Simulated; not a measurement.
# A thicker film of InP (110) from two thinner ones

In a field along its normal an insulating film takes a dipole p. Written as a length, p/(ε₀AE), it should grow by 1 − 1/ε for each ångström added.

Set-up. Plane waves with PAW datasets (the program's set soft_2), PBEsol; zincblende films relaxed at a bulk in-plane lattice constant near the measured one, then held in weak fields of both signs with a dipole correction (A is the cell's area, E the outer field).

| run | distance between the outer atoms (Å) | p/(ε₀AE) (Å) |
| --- | --- | --- |
| 5 units | 8.776 | 10.037 |
| 8 units | 15.037 | 15.736 |
| 12 units | 23.356 | ? |

**Question.** What value belongs in the row marked “?”, and how far can the other rows tell?

Two rows fix a line: slope = (15.736 − 10.037) / (15.037 − 8.776) = 0.9102, intercept 2.0492. That slope means ε = 1/(1 − 0.9102) = 11.14. At 23.356 it gives 0.9102 × 23.356 + 2.0492 = 23.308 Å, beyond the rows fitted. Rounding of the rows alone allows about ±0.003 Å there; two rows can't show whether the line holds.

The run itself gives 23.339 Å: a miss of +0.031 Å, or 0.1 % of the value. The length is met to within 1 %, though ε is more sensitive than the length: the two thickest films give ε = 11.62.

**Limits.** This is the electronic response alone. A unit is one step of the cut along the normal (a plane, a pair of planes or a cell), and the layers relax along it, away from their bulk spacing where the functional's lattice constant differs from the one held.

Wall times in the study that this comes from, which may hold more runs than are used here (PBEsol, InP, k-mesh 8×6×1, cutoff 420 eV), all on 4 threads of Arm Neoverse V1, shared host:

| run | atoms | runs | wall time |
| --- | --- | --- | --- |
| relaxation of atoms | 10 | 3 | 63 s to 2.3 min each |
| SCF | 10 | 3 | 28 to 34 s each |
| relaxation of atoms | 16 | 1 | 5.3 min |
| SCF | 16 | 3 | 73 to 85 s each |
| relaxation of atoms | 24 | 3 | 5.5 to 10 min each |
| SCF and DOS | 24 | 1 | 2.6 min |
| SCF | 24 | 2 | 3 to 3.1 min each |
